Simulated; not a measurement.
# Effective band structure of In7GaP8 (In on 88 % of the Ga sites, one arrangement), part 2 of 2

Aim: the bands of In7GaP8 (In on 88 % of the Ga sites, one arrangement) unfolded onto the small cell's zone, to see what the second element does to them. Spin–orbit coupling is left out of the bands unless a step names it.

DFT, LDA, plane-wave PAW, scalar-relativistic; PAW set soft_1.

So far: Set-up; Relaxation.

The structure was built from a prototype and need not be the compound's stable phase.

**3. Unfolding onto the small cell**

The supercell folds the bands of 8 small cells together. Projecting each state on the small cell's wave vectors undoes that and gives the initial-state part of what angle-resolved photoemission maps, without matrix elements.

File input.yaml:

```yaml
crystal:
  lattice:
    - [0.0, 5.81675, 5.81675]
    - [5.81675, 0.0, 5.81675]
    - [5.81675, 5.81675, 0.0]
  atoms:
    - { symbol: In, position: [0.0003720876, -0.0003720876, 0.0003720876] }
    - { symbol: In, position: [0.0003720876, -0.0003720876, 0.4996279124] }
    - { symbol: Ga, position: [0.0, 0.5, 0.0] }
    - { symbol: In, position: [0.0003720876, 0.5003720876, 0.4996279124] }
    - { symbol: In, position: [0.4996279124, -0.0003720876, 0.0003720876] }
    - { symbol: In, position: [0.5, 0.0, 0.5] }
    - { symbol: In, position: [0.4996279124, 0.5003720876, 0.0003720876] }
    - { symbol: In, position: [0.4996279124, 0.5003720876, 0.4996279124] }
    - { symbol: P, position: [0.1197292744, 0.1408121769, 0.1197292744] }
    - { symbol: P, position: [0.125108849, 0.124963717, 0.624963717] }
    - { symbol: P, position: [0.1197292744, 0.6197292744, 0.1197292744] }
    - { symbol: P, position: [0.1197292744, 0.6197292744, 0.6408121769] }
    - { symbol: P, position: [0.624963717, 0.124963717, 0.125108849] }
    - { symbol: P, position: [0.624963717, 0.124963717, 0.624963717] }
    - { symbol: P, position: [0.6408121769, 0.6197292744, 0.1197292744] }
    - { symbol: P, position: [0.624963717, 0.625108849, 0.624963717] }
kpoints:
  mp_grid: { grid: [4, 4, 4] }
scf:
  occupations: { method: fermi_dirac, width: 0.02 }
  n_extra_bands: 20
hamiltonian:
  xc: lda
  pseudopotentials: { kind: paw, paw: { folder: soft_1 }, xc_functional: pbe }
output:
  forces: true
  stress: true
  dos:
    projected: true
    de: 0.05
    e_range: [-30, 12]
    method: { smearing: { sigma: 0.1, scheme: gaussian } }
  eigenstates:
    kpoints:
      - [0.0, 0.0, 0.0]
      - [-0.1, -0.1, -0.1]
      - [-0.2, -0.2, -0.2]
      - [-0.3, -0.3, -0.3]
      - [-0.4, -0.4, -0.4]
      - [0.5, 0.5, 0.5]
      # [... 26 more points ...]
      - [0.125, 0.125, 0.25]
      - [0.0625, 0.0625, 0.125]
    e_range: [-7.0, 6.0]
    unfold: { supercell_matrix: [[2, 0, 0], [0, 2, 0], [0, 0, 2]] }
```

The run is started by

```
dft run input.yaml --threads 4 --pin off --max-ram 11264MiB --backend cpu --events-out ev --progress --plain --runs-dir out
```

Numbers of over 12 decimals in the logs are rounded to 6 here.

Log:

```text
[...]
Crystal: 16 atoms, lattice volume = 393.615 Å³
Basis set: ecut = 420 eV, 7727 PW (Γ)
Bands: 92, of which v1, the nominal top of the filled ones, is band 72 counted from 1 (71 counted from 0)
Symmetry: 24 space group operations
[...]
k-points: 8 of 64 (time reversal used)
[...]
SCF iter   1: F=—  HF=-47720.684521 eV  |F-HF|=—  |Δ(HF+E_count)|=         —  Δρ=3.36e-2  dr2=6.17e0  ethr=3.10e-3  ⟨swp⟩=8.5  Hψ=3544  notcnv=0  defer=12
[...]
SCF iter   9: F=-47718.739768 eV  HF=-47718.739768 eV  |F-HF|=7.83e-9  |Δ(HF+E_count)|=   7.76e-9  Δρ=3.30e-6  dr2=3.83e-8  ethr=6.94e-11  ⟨swp⟩=13.5  Hψ=4410  notcnv=0
SCF 1 converged in 9 iterations: F = -47718.739768 eV  dr2 = 3.83e-8
[...]
NSCF: frozen V_eff on 34 k-points
SCF converged after 9 iterations
Free energy (F): -47718.739768 eV
[...]
Internal energy: -47718.739768 eV  (E = F + TS)
E sigma→0 (E₀):  -47718.739768 eV
Entropy (-TS):   -0.000000 eV (-0.000 meV/atom)
Fermi energy:    6.998227 eV
[...]
--- Forces (eV/Å), atoms counted from 1 ---
  atom   1  In     0.00000000    -0.00078718     0.00000000
  atom   2  In     0.00078718    -0.00000000    -0.00000000
  atom   3  Ga     0.00000000    -0.00000000     0.00000000
  atom   4  In     0.00000000    -0.00000000    -0.00078718
  atom   5  In     0.00000000    -0.00000000     0.00078718
  atom   6  In     0.00000000    -0.00000000     0.00000000
  atom   7  In    -0.00078718    -0.00000000    -0.00000000
  atom   8  In     0.00000000     0.00078718     0.00000000
  atom   9  P      0.00051535    -0.00051535     0.00051535
  atom  10  P      0.00027374    -0.00027374    -0.00027374
  atom  11  P     -0.00051535    -0.00051535    -0.00051535
  atom  12  P      0.00051535     0.00051535    -0.00051535
  atom  13  P     -0.00027374    -0.00027374     0.00027374
  atom  14  P      0.00027374     0.00027374     0.00027374
  atom  15  P     -0.00051535     0.00051535     0.00051535
  atom  16  P     -0.00027374     0.00027374    -0.00027374
  max |Σ_I F_I| component: 3.78e-16 eV/Å
--- Stress (GPa, compression-positive) ---
       -1.555843      -0.000000      -0.000000
        0.000000      -1.555843       0.000000
       -0.000000       0.000000      -1.555843
  P = ⅓ Tr σ = -1.5558 GPa (-15.558 kbar)
--- Band table (eV; the first three rows and the last of 8) ---
  k-point 0: bands = [... 68 lower, 5.8653, 6.7589, 6.7589, 6.7589, 7.2155, 7.9408, 8.0990, 8.0990, ... 16 higher]
  k-point 1: bands = [... 68 lower, 5.8906, 5.8906, 6.5751, 6.5751, 7.9997, 8.3628, 8.6424, 8.6424, ... 16 higher]
  k-point 2: bands = [... 68 lower, 6.1297, 6.1297, 6.2517, 6.2517, 8.1584, 8.5314, 9.0215, 9.0215, ... 16 higher]
  k-point 7: bands = [... 68 lower, 5.5869, 5.6572, 5.6935, 5.7291, 9.5417, 9.7361, 9.7504, 9.8507, ... 16 higher]
```

Wall time 36 s (4 threads of Intel Xeon Platinum 8259CL at 2.50GHz (Skylake/Cascade Lake), shared host); peak memory 1.7 GiB.

The column dr2 measures how far the density is from self-consistency, as an energy; F and HF (Harris–Foulkes) agree once it is small.

This step gave:

* pressure: -1.556 GPa
* gap on the k-mesh: 0.4566 eV
* zero of energy: valence-band maximum
* share of occupied states in no projected shell: 0.0024 of the occupied states in the window

A(k,E), total over k along the path and E. Zero: valence-band maximum.

Ten even steps from '_' (0.01 eV⁻¹) to '@' (3.64 eV⁻¹), each cell a mean:
```
........::%%@@++==**::________________--::______..==******==
____________--%%@@==________________..______________::==##@@
__________________..--::::__________::________..____________
____________________::++::--..____::..____::------::________
____________________::::--::------::::----::______..::..____
__......::--::____....__..----======::..____________..::..__
----::::....::......________......____________________..::..
______________--::..____________________________________::::
____________..==##..__________________________________..--%%
______..==########%%::____________________________--==++####
==++####++....::..::**::______________________::--....--::__
==--::______::____::..++--________________..--::__..--....__
__________....______::..++++..________::::--..____::..::____
__________..________..____--####**==--::..______::....______
________....__________::______..--==..________--..__::______
________..____________....__________----::::--..__::________
________::______________..____________......____....________
______--________________....__________________..::__________
____::____________________::..________________::..__________
__....______________________--____________..--..____________
--::__________________________----::::----::________________
..____________________________............__________________
```
Columns: k along the path (Å⁻¹) from 0 to 3.54 (not evenly spaced); rows upwards: E (eV) from -6.46 to 4.46.

Peaks of A(k,E) at the labelled points: for each region the eleven nearest the zero at most, each over 6 % of that point's highest, and the highest may be left out; weight and spread sum the levels within three half widths or 0.3 eV, so near peaks share levels. Peaks of the spectral function:

```tsv
point	weight on	E (eV)	A (1/eV)	weight near the peak	rms spread of levels (eV)
L	total	-6.38	0.389	0.085	0
L	total	-5.88	2.9	0.915	0.008
L	total	-1.1	3.22	1.962	0.097
L	total	-0.94	4.168	1.962	0.097
L	total	1.34	2.361	0.955	0.108
Γ	total	0	9.298	2.879	0
Γ	total	0.46	3.099	0.838	0
Γ	total	1.18	0.623	0.181	0.063
Γ	total	3.92	9.061	2.857	0
X	total	-6.38	0.779	0.216	0
X	total	-5.86	2.504	0.779	0.004
X	total	-2.38	4.622	1.964	0.06
X	total	1.62	3.031	0.988	0.083
X	total	2.02	2.555	0.973	0.076
U	total	-6.02	1.527	0.431	0
U	total	-5.72	1.721	0.496	0.001
U	total	-5.32	0.323	0.06	0.017
U	total	-3.44	3.075	0.958	0
U	total	-2.02	2.942	0.931	0.032
U	total	1.94	1.089	0.272	0
U	total	2.24	2.177	0.715	0.047
U	total	4.32	2.804	0.952	0.05
K	total	-6.02	1.527	0.431	0
K	total	-5.72	1.721	0.496	0.001
K	total	-5.32	0.323	0.06	0.017
K	total	-3.44	3.075	0.958	0
K	total	-2.02	2.942	0.931	0.032
K	total	1.94	1.089	0.272	0
K	total	2.24	2.177	0.715	0.047
K	total	4.32	2.804	0.952	0.05
```

Edge weights, by row:

```tsv
state (among the solved points)	E (eV)	k1	k2	k3	weight
valence top	0	0	0	0	0.96
conduction bottom	0.457	0	0	0	0.838
conduction bottom	0.457	0	0.5	0	0.033
conduction bottom	0.457	0	0	0.5	0.033
conduction bottom	0.457	0.5	0.5	0.5	0.033
```

The DOS has structure finer than the step of the table below, so its rows give means over 1 eV, whole bins alone (the curve runs from -16.6 to 4.41 eV). Peaks (eV: height): total -14.8: 41.7, -14.1: 227; P 3p -2.7: 11.1, -1.8: 10.9, -1.5: 10.3, -1.0: 10.7; In 5p -2.7: 4.59, 3.0: 3.74, 3.4: 3.86, 4.1: 7.65; P 3s -14.3: 2.71, -9.9: 7.89, -9.3: 8.34, 2.3: 2.22; In 5s -5.6: 7.03, -5.2: 3.43, 2.3: 3.24, 3.0: 4.12.

The DOS by E, zero at the valence-band maximum; means over each step; 7 of 9 lines; values in states/eV/cell:

```tsv
E (eV)	total	P 3p	In 5p	P 3s	In 5s	Ga 4p	In 4d
-16	0	0	0	0	0	0	0
-15	10.1	0.0213	0.00869	0.0624	0.00214	0.00383	0.261
-14	69.9	0.440	0.122	0.608	0.0266	0.0139	68.5
-13	0	0	0	0	0	0	0
-12	0.167	0.00217	0.0109	0.0867	0.0536	0.00123	0.00121
-11	3.03	0.0991	0.505	1.48	0.629	0.0614	0.0771
-10	8.03	0.231	1.59	4.38	0.980	0.292	0.356
-9	4.77	0.0532	1.12	2.94	0.191	0.154	0.265
-8	0	0	0	0	0	0	0
-7	0.00318	0.00142	2.5e-4	8.4e-5	3.9e-4	0	0
-6	6.55	2.96	0.439	0.234	2.23	0.0681	0.0252
-5	5.63	2.56	0.431	0.516	1.89	0.0784	0.0456
-4	2.23	1.06	0.192	0.316	0.514	0.0587	0.0271
-3	10.4	6.22	2.67	0.345	0.516	0.467	0.0785
-2	12.6	8.60	2.85	0.197	0.303	0.475	0.106
-1	9.17	6.98	1.73	0.0617	0.0965	0.126	0.111
0	1.39	1.17	0.156	0.00977	0.00791	0.00732	0.0229
1	0.539	0.0670	0.0941	0.137	0.127	0.0361	0.00112
2	7.20	1.53	1.86	1.21	1.44	0.340	0.0211
3	12.2	3.35	3.10	1.30	2.36	0.405	0.0324
```

Sums over each group's atoms; a table of it gives point samples, which can step over narrow peaks. The DOS of the group by E, zero at the valence-band maximum; 7 of 13 lines; values in states/eV:

```tsv
E (eV)	P10: P 3p	P9: P 3p	In1: In 5p	In1: In 5s	P9: P 3s	P10: P 3s	Ga3: Ga 4p
-16	0	0	0	0	0	0	0
-15	1.6e-5	0.0112	0.00452	0.00128	0.0360	2.6e-5	0.00264
-14	0.440	0.296	0.0666	0.0155	0.171	0.0893	0.0145
-13	0	0	0	0	0	0	0
-12	0	0	0	1.9e-4	1.7e-4	1.5e-4	0
-11	0.0481	0.0563	0.467	0.603	0.899	0.665	0.0551
-10	0.138	0.143	1.56	1.03	2.68	2.37	0.328
-9	0.00721	0.00870	0.577	0.0473	0.776	1.04	0.0931
-8	0	0	0	0	0	0	0
-7	0	0	0	0	0	0	0
-6	0.560	1.93	0.334	1.08	0.154	0.101	0.0281
-5	1.14	0.929	0.299	1.34	0.221	0.228	0.0623
-4	0.560	0.642	0.153	0.538	0.160	0.250	0.0434
-3	2.55	2.63	1.88	0.472	0.210	0.193	0.351
-2	4.44	4.78	2.83	0.313	0.118	0.0794	0.420
-1	4.94	4.27	1.96	0.102	0.0380	0.0314	0.143
0	0.594	0.462	0.0972	3.3e-4	0.00151	5.4e-5	0.00507
1	0.00393	0.0163	0.0288	0.0259	0.0287	0.0143	0.00811
2	0.374	1.01	1.44	0.882	0.757	0.295	0.501
3	2.05	2.68	2.64	2.90	0.783	0.789	0.655
4	0.960	1.28	4.08	0.464	0.234	0.204	0.615
```

Simulated valence spectra by photon energy, shown to 13 eV, since a deeper line would dwarf them at some energies; the 100 % can be that line's tail at the edge; this run's widths, added to any smearing of the DOS itself: Gaussian 0.45 eV, Lorentzian 0.1 eV plus 0.03 an eV of depth. Table of intensity by binding energy, zero at the valence-band maximum; values in % of the maximum within 13 eV:

```tsv
binding energy (eV)	21.2 eV	40.8 eV	1486.7 eV	2150 eV	5414.7 eV
-1.0	1.05	0.722	0.819	0.840	1.05
-0.5	2.06	0.925	1.05	1.08	1.37
0.0	12.9	2.80	3.06	3.03	3.67
0.5	36.2	6.49	7.31	7.30	9.37
1.0	77.0	12.5	15.0	15.4	21.8
1.5	91.9	14.4	18.9	20.0	31.5
2.0	98.9	14.7	20.0	21.4	34.8
2.5	83.4	12.4	17.9	19.5	33.1
3.0	71.6	11.1	17.3	19.3	35.1
3.5	36.9	6.56	10.5	11.9	22.2
4.0	15.9	4.58	8.34	9.79	20.6
4.5	17.4	5.30	10.4	12.4	27.7
5.0	25.6	6.93	14.9	18.3	44.1
5.5	40.9	9.54	22.8	28.6	73.9
6.0	25.2	6.86	15.6	19.4	48.4
6.5	6.01	3.48	5.70	6.61	13.4
7.0	2.10	3.08	3.97	4.29	6.60
7.5	1.55	3.48	4.31	4.58	6.43
8.0	1.73	4.27	5.43	5.80	8.15
8.5	3.32	6.18	8.75	9.60	14.6
9.0	13.4	14.7	25.6	29.3	50.4
9.5	25.3	24.5	45.8	53.2	95.7
10.0	21.0	22.2	40.6	47.2	85.8
10.5	13.2	18.3	30.5	35.0	61.7
11.0	7.17	17.9	26.0	28.9	47.0
11.5	-	20.8	25.0	26.5	35.9
12.0	-	29.2	30.7	31.1	33.9
12.5	-	49.8	50.5	50.6	51.4
```

Maxima picked by a test of local sharpness, so broad peaks and shoulders can be missing; peaks within 0.45 eV of a curve's cut are left out. Valence peaks, by row:

```tsv
photon energy (eV)	binding energy (eV)	height (% of the maximum within 13 eV)	main shell	its share (%)
21.2	9.561	25.48	In 5p	54.25
21.2	5.561	41.56	P 3p	82.47
21.2	2.661	84.13	P 3p	69.22
21.2	1.911	100	P 3p	73.51
40.8	14.11	1250	In 4d	99.35
40.8	9.611	24.72	In 4d	59.76
40.8	5.561	9.619	P 3p	48.12
40.8	1.811	15.11	P 3p	65.97
1487	14.11	1238	In 4d	97.89
1487	9.611	46.31	P 3s	53.69
1487	5.561	23.11	In 5s	50.22
1487	2.761	18.96	P 3p	37.89
1487	1.861	20.51	P 3p	45.21
2150	14.11	1239	In 4d	98.29
2150	9.611	53.92	P 3s	55.87
2150	5.561	29.08	In 5s	58.11
2150	2.761	20.98	P 3p	29.58
2150	1.861	21.93	P 3p	36.52
5415	14.11	1232	In 4d	98.59
5415	9.611	97.53	P 3s	59.99
5415	5.561	75.39	In 5s	75.26
5415	2.811	37.31	In 5p	38.58
5415	1.861	35.66	In 5p	43.36
```

Shapes are the site's partial DOS without matrix elements, which overweights lines from ligand s bands. Intensity against emission energy less the core level's binding energy, zero at the valence-band maximum; read off at these points; values in % of the unpolarised maximum:

```tsv
emission energy less the core level's binding energy (eV)	Ga K-beta valence	Ga L3-N1	P K-beta	P L2,3
-16.0	3.09	1.17	0.554	0.767
-15.0	4.64	1.93	1.60	4.48
-14.0	6.34	3.06	3.33	8.98
-13.0	8.48	4.84	1.27	2.21
-12.0	14.8	14.1	1.03	6.37
-11.0	29.7	36.3	1.94	32.7
-10.5	39.7	40.6	2.58	54.3
-10.0	47.2	37.4	2.98	85.2
-9.7	48.5	32.3	2.96	98.7
-9.6	48.2	30.3	2.90	99.8
-9.0	40.2	18.1	2.34	58.5
-8.0	22.9	12.5	2.61	4.80
-7.0	19.3	34.1	6.55	1.84
-6.0	27.0	99.8	29.8	5.86
-5.0	37.6	45.7	34.1	10.7
-4.0	57.2	23.1	29.8	7.77
-3.0	92.4	17.7	69.5	7.26
-2.5	100.0	14.5	87.5	5.60
-2.0	93.0	11.9	98.5	4.67
-1.8	86.8	11.0	99.9	4.82
-1.0	55.4	6.11	80.6	1.86
0.0	25.6	2.33	25.9	0.231
1.0	12.7	1.35	5.51	0.133
```

Shapes are the site's partial DOS without matrix elements, which overweights lines from ligand s bands. Emission peaks, by row:

```tsv
line	energy (eV)	height (%)
Ga K-beta valence	-9.711	48.56
Ga K-beta valence	-2.461	100
Ga L3-N1	-10.46	40.65
Ga L3-N1	-5.961	100
P K-beta	-5.461	39.37
P K-beta	-1.761	100
P L2,3	-14.31	10.95
P L2,3	-9.611	100
P L2,3	-5.161	10.93
P L2,3	-3.011	7.271
```

Recipe: projected DOS times atomic cross section and asymmetry factor (unpolarised light, 60° from the beam), occupied states only, Fermi edge at 20 K, a Lorentzian width of 0.1 eV growing by 0.03 eV per eV of binding energy, and a resolution of 0.45 eV. Curves are cut 10 eV under the photon energy, above any shell that the free atom's threshold puts out of reach, or at the lower edge of the window: 11.2 eV at 21.2 eV, 16.6 eV at 40.8 eV, 16.6 eV at 1486.7 eV, 16.6 eV at 2150 eV and 16.6 eV at 5414.7 eV. Matrix elements of the solid and inelastic losses aren't modelled, nor non-dipole terms, which matter above 3 keV.

How the area divides among the shells (%):

```tsv
shell	21.2 eV	40.8 eV	1486.7 eV	2150 eV	5414.7 eV
In 5s	0.3	0.2	1.5	2.2	6.8
In 5p	24.4	0.3	1.2	1.6	3.4
In 4d	0.0	94.2	85.8	85.6	77.9
Ga 4p	3.6	0.0	0.2	0.2	0.2
Ga 3d	0.0	1.8	5.8	4.3	2.2
P 3s	4.4	1.3	3.5	4.2	7.4
P 3p	67.2	2.2	1.9	1.6	1.2
```

Cross sections used, in Mb an electron:

```tsv
shell	21.2 eV	40.8 eV	1486.7 eV	2150 eV	5414.7 eV
In 5s	0.0079	0.041	5.0e-4	2.6e-4	4.3e-5
In 5p	0.37	0.050	2.4e-4	1.2e-4	1.4e-5
In 4d	-	2.9	0.0031	0.0011	5.7e-5
Ga 4p	0.35	0.035	2.1e-4	8.6e-5	6.6e-6
Ga 3d	-	0.40	0.0015	4.0e-4	1.1e-5
P 3s	0.075	0.21	7.5e-4	3.2e-4	3.1e-5
P 3p	0.40	0.15	1.6e-4	4.9e-5	2.0e-6
```

States with weight above 0.08 nearest the zero at L of the zone, within the window kept, -6.4 to 4.5 eV (levels that the program groups as degenerate share a row):

```tsv
E (eV)	weight, total
-6.38	0.09
-5.89	0.75
-5.87	0.17
-1.12	0.72
-0.95	0.75
-0.89	0.50
1.18	0.21
1.34	0.67
```

States with weight above 0.08 nearest the zero at Γ of the zone, within the window kept, -6.4 to 4.5 eV (levels that the program groups as degenerate share a row):

```tsv
E (eV)	weight, total
0.00	2.88
0.46	0.84
1.18	0.14
3.93	2.86
```

States with weight above 0.08 nearest the zero at X of the zone, within the window kept, -6.4 to 4.5 eV (levels that the program groups as degenerate share a row):

```tsv
E (eV)	weight, total
-6.38	0.22
-5.87	0.11
-5.86	0.67
-2.46	0.97
-2.34	1.00
1.34	0.10
1.62	0.89
2.01	0.66
2.17	0.32
```

States with weight above 0.08 nearest the zero at U of the zone, within the window kept, -6.4 to 4.5 eV (levels that the program groups as degenerate share a row):

```tsv
E (eV)	weight, total
-6.03	0.43
-5.71	0.50
-3.44	0.96
-2.02	0.91
1.94	0.27
2.24	0.62
4.32	0.81
```

The largest force component on a free atom is 0.001 eV/Å, so the atoms are at rest for these settings too.

**4. Summary of results**

```
least gap of the main run, on its meshes and path                                                       : 0.46 eV
valence top among the solved points                                                                     : 0.00 eV, weight 0.96 at (0.00, 0.00, 0.00) of the small cell's zone
conduction bottom among the solved points                                                               : 0.46 eV, weight 0.84 at (0.00, 0.00, 0.00) of the small cell's zone
weight of the stored levels near the edges (6 eV each way at most) held by levels of under half a state : 23 %, in 8.4 levels a point
strongest listed peak within 13 eV of the zero, at 1486.7 eV                                            : 9.6 eV binding, mostly P 3s
strongest listed peak within 13 eV of the zero, at 21.2 eV                                              : 1.9 eV binding, mostly P 3p
```

In In7GaP8 (In on 88 % of the Ga sites, one arrangement), 61 % of the unfolded weight of the stored levels near the edges (6 eV each way at most) lies in levels of weight 0.8 or more, which follow one band of the small cell, and 23 % in levels under 0.5; close or degenerate levels can share a band's weight without a visible splitting, and the cell has a gap of 0.46 eV. At 21.2 eV the valence spectrum has its highest listed peaks within 10.8 eV at 1.9 eV (P 3p), 2.7 eV (P 3p), 5.6 eV (P 3p) and 9.6 eV (In 5p). At 1486.7 eV the valence spectrum has its highest listed peak within 13 eV at 9.6 eV (P 3s), and the deeper In 4d line at 14.1 eV is higher still (without the spin–orbit splitting that a measurement shows). The shell named is the one with most of the intensity, cross sections included, not always the one with most states there. Semilocal functionals put filled localised shells such as In 4d too near the top of the filled states. The spectra rest on a 4×4×4 mesh, so closely spaced maxima can be ripples of the mesh. Spin–orbit coupling is left out, which matters for the heavy atoms here. Semilocal Kohn–Sham gaps are too small. Point labels of the unfolded spectra are those of the small cell's ideal zone; band tables of other cells use their own zones, and a strained cell shifts the points a little. One cell of 16 atoms and one direction of each star were sampled; over many such cells the split levels would merge into broadened bands.

[Logs are printed without paths, hosts, clocks, repeated set-up lines and the standing remarks that a program may print on its own settings, such as how far it seeks lower states.]

[Hosts, paths, dates, database ids (printed as entryN), source tags and the programs' standing remarks are cut or masked in the printed files.]

[Maps of the electrostatic potential energy from the program leave out the sawtooth potential of an applied field or a dipole correction, so their vacuum need not be flat; work functions include it.]
